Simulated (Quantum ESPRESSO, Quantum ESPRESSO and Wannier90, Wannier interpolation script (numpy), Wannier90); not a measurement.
# Turning the moments of 2H MoCl2 monolayer

The moments of 2H MoCl2 monolayer are set along different axes. Does the Hall vector follow them, and does its size change?

Main program and level: Quantum ESPRESSO and Wannier90; PBE, plane waves, spinors with spin–orbit coupling; Wannier interpolation.

### 1. Set-up

The cell holds 3 atoms: 1 Mo and 2 Cl. Cell: a = 3.261 Å, b = 3.261 Å, c = 16.320 Å, α = 90.0°, β = 90.0°, γ = 120.0°. own sheet built from covalent radii, 13 A of vacuum; start for a relaxation. Vacuum lies along c.

 

### 2. Coarse relaxation

The built sheet is only a guess, so atoms and in-plane cell are relaxed first, cheaply: no spin–orbit coupling and a coarse mesh. The height of the cell is held.

relax.in

```
&control
  calculation = 'vc-relax', prefix = 'w', outdir = './tmp', pseudo_dir = './pseudo', forc_conv_thr = 2e-03, etot_conv_thr = 1e-5, nstep = 45
/
&system
  ibrav = 0, nat = 3, ntyp = 2
  ecutwfc = 72
  occupations = 'smearing', smearing = 'fd', degauss = 0.003675
  nspin = 2
  starting_magnetization(1) = 0.214
/
&electrons
  conv_thr = 1e-09, mixing_beta = 0.4, electron_maxstep = 100
/
&ions
/
&cell
  cell_dofree = '2Dxy', press_conv_thr = 2.0
/
CELL_PARAMETERS angstrom
 3.2614400000 0.0000000000 0.0000000000
 -1.6307200000 2.8244900000 0.0000000000
 0.0000000000 0.0000000000 16.3200000000
ATOMIC_SPECIES
 Mo 1.0 Mo.upf
 Cl 1.0 Cl.upf
ATOMIC_POSITIONS crystal
 Mo 0.0000000000 0.0000000000 0.5000000000
 Cl 0.3333333300 0.6666666700 0.6015829700
 Cl 0.3333333300 0.6666666700 0.3984170300
K_POINTS automatic
 6 6 1 0 0 0
```

The run is started by

```sh
> OMP_NUM_THREADS=1 mpirun -n 4 pw.x -nk 4 -in relax.in > relax.out
```

The log of the run:

```text
[excerpt: banner, timings and solver notes left out]
Program PWSCF v.7.5 starts
     bravais-lattice index     =            0
     lattice parameter (alat)  =       6.1632  a.u.
     unit-cell volume          =    1014.5330 (a.u.)^3
     number of atoms/cell      =            3
     number of atomic types    =            2
     number of electrons       =        28.00
     number of Kohn-Sham states=           18
[...]
Called by *egterg:
     Called by h_psi:
                                        0.00s GPU  (    2374 calls)
     General routines
     Parallel routines
=------------------------------------------------------------------------------=
   JOB DONE.
=------------------------------------------------------------------------------=
=------------------------------------------------------------------------------=
   JOB DONE.
=------------------------------------------------------------------------------=
[key lines of the parts left out:]
!    total energy              =    -206.20137611 Ry
total magnetization       =     0.83 Bohr mag/cell
convergence has been achieved in  17 iterations
the Fermi energy is     2.1557 ev
```

The job ended after 4 min (4 MPI ranks of Arm Neoverse V1, shared host).

Over 10 geometries the lattice constant goes from 3.261 to 3.157 Å and the thickness between the outer atoms from 3.32 to 3.53 Å; the total force ends at 0.0034 eV/Å.

### 3. Relaxation

A finer mesh and a tighter force limit carry the relaxation on; a new start also renews the basis for the changed cell.

relax.in

```
&control
  calculation = 'vc-relax', prefix = 'w', outdir = './tmp', pseudo_dir = './pseudo', forc_conv_thr = 4e-04, etot_conv_thr = 1e-5, nstep = 45
/
&system
  ibrav = 0, nat = 3, ntyp = 2
  ecutwfc = 72
  occupations = 'smearing', smearing = 'fd', degauss = 0.003675
  nspin = 2
  starting_magnetization(1) = 0.214
/
&electrons
  conv_thr = 1e-09, mixing_beta = 0.4, electron_maxstep = 100
/
&ions
/
&cell
  cell_dofree = '2Dxy', press_conv_thr = 0.5
/
CELL_PARAMETERS angstrom
 3.1566700200 0.0000000000 0.0000000000
 -1.5783350100 2.7337564287 0.0000000000
 0.0000000000 0.0000000000 16.3200000000
ATOMIC_SPECIES
 Mo 1.0 Mo.upf
 Cl 1.0 Cl.upf
ATOMIC_POSITIONS crystal
 Mo -0.0000000000 0.0000000000 0.5000000000
 Cl 0.3333333333 0.6666666667 0.6082070779
 Cl 0.3333333333 0.6666666667 0.3917929221
K_POINTS automatic
 8 8 1 0 0 0
```

The log of the run:

```text
[excerpt: banner, timings and solver notes left out]
[banner, memory and clock lines left out]
     bravais-lattice index     =            0
     lattice parameter (alat)  =       5.9652  a.u.
     unit-cell volume          =     950.3985 (a.u.)^3
     number of atoms/cell      =            3
     number of atomic types    =            2
     number of electrons       =        28.00
[...]
0.00000019  -0.00000000  -0.00000000            0.03       -0.00       -0.00
  -0.00000000   0.00000019  -0.00000000           -0.00        0.03       -0.00
  -0.00000000  -0.00000000  -0.00000259           -0.00       -0.00       -0.38
     XML data file, charge density, pseudopotentials, collected wavefunctions
                                        0.00s GPU  (    2023 calls)
                                        0.00s GPU  (    2023 calls)
[key lines of the parts left out:]
!    total energy              =    -206.20370072 Ry
total magnetization       =     0.58 Bohr mag/cell
the Fermi energy is     2.2424 ev
convergence has been achieved in  16 iterations
```

It took 3.2 min on 4 MPI ranks.

Over 9 geometries the lattice constant goes from 3.157 to 3.129 Å and the thickness between the outer atoms from 3.53 to 3.57 Å; the total force ends at 0.0091 eV/Å.

### 4. SCF on spinors, Quantum ESPRESSO

Anomalous and spin Hall currents need spin–orbit coupling here, so the states are spinors from the start. The run fixes the density and the energy scale for the windows of the Wannier step. With the coupling on, the direction of the moments lowers the symmetry and decides which components may be finite.

Starting order: parallel moments, majority spin along (0.00, 0.00, 1.00).

scf.in

```
&control
  calculation = 'scf', prefix = 'w', outdir = './tmp', pseudo_dir = './pseudo'
/
&system
  ibrav = 0, nat = 3, ntyp = 2
  ecutwfc = 54
  occupations = 'smearing', smearing = 'fd', degauss = 0.003675
  nbnd = 39
  noncolin = .true., lspinorb = .true.
  starting_magnetization(1) = 0.214, angle1(1) = 0.0000, angle2(1) = 0.0000
/
&electrons
  conv_thr = 1e-09, mixing_beta = 0.2, mixing_mode = 'plain', electron_maxstep = 100
/
CELL_PARAMETERS angstrom
 3.12936248 0.00000000 0.00000000
 -1.56468124 2.71010741 0.00000000
 0.00000000 0.00000000 16.32000000
ATOMIC_SPECIES
 Mo 1.0 Mo.upf
 Cl 1.0 Cl.upf
ATOMIC_POSITIONS crystal
 Mo -0.00000000 -0.00000000 0.50000000
 Cl 0.33333333 0.66666667 0.60931068
 Cl 0.33333333 0.66666667 0.39068932
K_POINTS automatic
 8 8 1 0 0 0
```

The run is started by

```sh
> OMP_NUM_THREADS=1 mpirun -n 4 pw.x -nk 4 -in scf.in > scf.out
```

The log of the run:

```text
[excerpt: banner, timings and solver notes left out]
[banner, memory and clock lines left out]
     bravais-lattice index     =            0
     lattice parameter (alat)  =       5.9136  a.u.
     unit-cell volume          =     934.0264 (a.u.)^3
     number of atoms/cell      =            3
     number of atomic types    =            2
     number of electrons       =        28.00
[...]
xc contribution           =     -38.55129487 Ry
     ewald contribution        =     272.25150725 Ry
     total magnetization       =    -0.00     0.00     0.56 Bohr mag/cell
     absolute magnetization    =     0.57 Bohr mag/cell
     convergence has been achieved in  20 iterations
     XML data file, charge density, pseudopotentials, collected wavefunctions
                                        0.00s GPU  (     355 calls)
                                        0.00s GPU  (     355 calls)
[key lines of the parts left out:]
!    total energy              =    -206.17369006 Ry
the Fermi energy is     2.2488 ev
```

Run time: 82 s. Hardware: 4 MPI ranks.

Read from the output:

| Item | Value |
| --- | --- |
| Fermi energy | 2.249 eV |
| magnetization | 0, 0, 0.56 μB |
| absolute magnetization | 0.57 μB |

The largest moment ends at 0.40 μB, far under the largest typed one.

### 5. States on the Wannier mesh

This interface needs every point of a uniform mesh, without symmetry, and many empty states for the outer window.

nscf.in

```
&control
  calculation = 'nscf', prefix = 'w', outdir = './tmp', pseudo_dir = './pseudo', verbosity = 'low'
/
&system
  ibrav = 0, nat = 3, ntyp = 2
  ecutwfc = 54
  occupations = 'smearing', smearing = 'fd', degauss = 0.003675
  nbnd = 102
  noncolin = .true., lspinorb = .true.
  starting_magnetization(1) = 0.214, angle1(1) = 0.0000, angle2(1) = 0.0000
  nosym = .true., noinv = .true.
/
&electrons
  conv_thr = 1e-09, mixing_beta = 0.2, mixing_mode = 'plain', electron_maxstep = 100, diago_full_acc = .true.
/
CELL_PARAMETERS angstrom
 3.12936248 0.00000000 0.00000000
 -1.56468124 2.71010741 0.00000000
 0.00000000 0.00000000 16.32000000
ATOMIC_SPECIES
 Mo 1.0 Mo.upf
 Cl 1.0 Cl.upf
ATOMIC_POSITIONS crystal
 Mo -0.00000000 -0.00000000 0.50000000
 Cl 0.33333333 0.66666667 0.60931068
 Cl 0.33333333 0.66666667 0.39068932
K_POINTS crystal
25
 0.0000000000 0.0000000000 0.0000000000 0.04000000
 0.0000000000 0.2000000000 0.0000000000 0.04000000
 0.0000000000 0.4000000000 0.0000000000 0.04000000
 ... (the rest of the uniform mesh)
```

The run is started by

```sh
> OMP_NUM_THREADS=1 mpirun -n 4 pw.x -nk 4 -in nscf.in > nscf.out
```

The log of the run:

```text
[excerpt: banner, timings and solver notes left out]
[banner, memory and clock lines left out]
     bravais-lattice index     =            0
     lattice parameter (alat)  =       5.9136  a.u.
     unit-cell volume          =     934.0264 (a.u.)^3
     number of atoms/cell      =            3
     number of atomic types    =            2
     number of electrons       =        28.00
     number of Kohn-Sham states=          102
     kinetic-energy cutoff     =      54.0000  Ry
     charge density cutoff     =     216.0000  Ry
[...]
15.6116  15.6350  16.4106  16.4303  16.7483  16.7828  16.8710  16.8915
    17.1979  17.2299  17.9192  17.9264  18.1535  18.1984  18.4764  18.4946
    19.2402  19.3156  19.8569  19.8904  19.9413  20.0510  20.1523  20.1746
    20.4239  20.4660  21.4615  21.5389  21.7940  21.8633  22.7371  22.7810
    22.8057  22.8701  23.7796  23.8225  23.9865  24.0685
     the Fermi energy is     2.2729 ev
     (compare with:     2.2488 eV, computed in scf)
     XML data file, pseudopotentials, collected wavefunctions
                                        0.00s GPU  (     483 calls)
                                        0.00s GPU  (     483 calls)
```

It took 4.6 min on 4 MPI ranks; 18 min of CPU time.

### 6. The interface to Wannier90

Overlaps between neighbouring points give spreads and the position operator; the spin matrices serve the spin current.

pw2wan.in

```
&inputpp
  outdir = './tmp', prefix = 'w', seedname = 'w'
  write_mmn = .true., write_amn = .true., write_spn = .true., spn_formatted = .true.
/
```

The run is started by

```sh
> OMP_NUM_THREADS=1 mpirun -n 4 pw2wannier90.x -in pw2wan.in > pw2wannier90.out
```

The log of the run:

```text
[excerpt: banner, timings and solver notes left out]
[banner, memory and clock lines left out]
     Reading nscf_save data
     ./tmp/w.save/
     IMPORTANT: XC functional enforced from input :
     Exchange-correlation= PBE
                           (   1   4   3   4   0   0   0)
     Any further DFT definition will be discarded
     Please, verify this is what you really want
     Reading collected, re-writing distributed wavefunctions
      Spin CASE ( non-collinear )
  Wannier mode is: standalone
  -----------------
  *** Reading nnkp
  -----------------
[...]
0.000000    0.000000    2.607560  2  1  1    1.000000
[... cut ...]
  *** Compute  A projections
  Number of local k points =       25
  AMN calculated
  ---------------
  *** Compute  M
  ---------------
  Number of local k points =       25
  MMN calculated
  ------------------
  *** Compute  Spin
  ------------------
  Number of local k points =       25
  SPIN calculated
  *** Orbital terms are not computed
  *** SHC terms are not computed
  ----------------
  *** Write bands
  ----------------
  *** Plot info is not printed
  *** Parity info is not printed
  ------------
  *** Stop pp
  ------------
     Internal routines:
     Internal routines:
```

Wall time 31 s (4 MPI ranks); 2 min of CPU time.

### 7. Wannier90

Wannier90 first disentangles the subspace, then fixes the gauge.

w.win

```
num_wann = 28
num_bands = 94
exclude_bands = 1-8
dis_win_max = 23.38
dis_froz_max = 4.75
dis_num_iter = 200
dis_conv_tol = 1e-7
dis_mix_ratio = 0.8
num_iter = 200
conv_tol = 1e-6
conv_window = 4
num_print_cycles = 50
guiding_centres = true
spinors = true
spn_formatted = true
write_u_matrices = true
begin projections
f=-0.000000,-0.000000,0.500000:s;d
f=0.333333,0.666667,0.609311:s;p
f=0.333333,0.666667,0.390689:s;p
end projections
begin unit_cell_cart
ang
 3.12936248 0.00000000 0.00000000
 -1.56468124 2.71010741 0.00000000
 0.00000000 0.00000000 16.32000000
end unit_cell_cart
begin atoms_frac
Mo -0.00000000 -0.00000000 0.50000000
Cl 0.33333333 0.66666667 0.60931068
Cl 0.33333333 0.66666667 0.39068932
end atoms_frac
mp_grid = 5 5 1
begin kpoints
 0.0000000000 0.0000000000 0.0000000000
 0.0000000000 0.2000000000 0.0000000000
 0.0000000000 0.4000000000 0.0000000000
 ... (the rest of the uniform mesh)
end kpoints
```

The run is started by

```sh
> OMP_NUM_THREADS=1 mpirun -n 4 wannier90.x w > wannier90.out
```

The log of the run:

```text
[excerpt: banners, tables of k-points and intermediate centres left out]
                                    SYSTEM
                                    ------
                              Lattice Vectors (Ang)
                    a_1     3.129362   0.000000   0.000000
                    a_2    -1.564681   2.710107   0.000000
                    a_3     0.000000   0.000000  16.320000
                   Unit Cell Volume:     138.40843  (Ang^3)
                        Reciprocal-Space Vectors (Ang^-1)
                    b_1     2.007816   1.159213  -0.000000
[...]
 All done: wannier90 exiting
```

Read from the output:

```yaml
gauge_invariant_spread: 25.99 Å²
diagonal_spread: 0.02477 Å²
off_diagonal_spread: 4.320 Å²
total_spread: 30.34 Å²
```

Interpolated by postw90 (geninterp) along a path through the zone, the model misses the run's bands near the Fermi energy by 12 meV r.m.s. (57 meV at most).

(Continued in part 2 of 2.)

[Logs and program files are shortened in this print: banners, set-up blocks, solver, clock and traceback lines can be left out without a mark of their own.]

[Logs are printed without paths, hosts, clocks, repeated set-up lines and the standing remarks that a program may print on its own settings, such as how far it seeks lower states.]

[Hosts, paths, dates, database ids (printed as entryN), source tags and the programs' standing remarks are cut or masked in the printed files.]

[Where a cell is said to come from a database of computed structures, the database is the Materials Project.]

[Lattice constants of own cells that a recipe calls measured were typed without a cited source.]
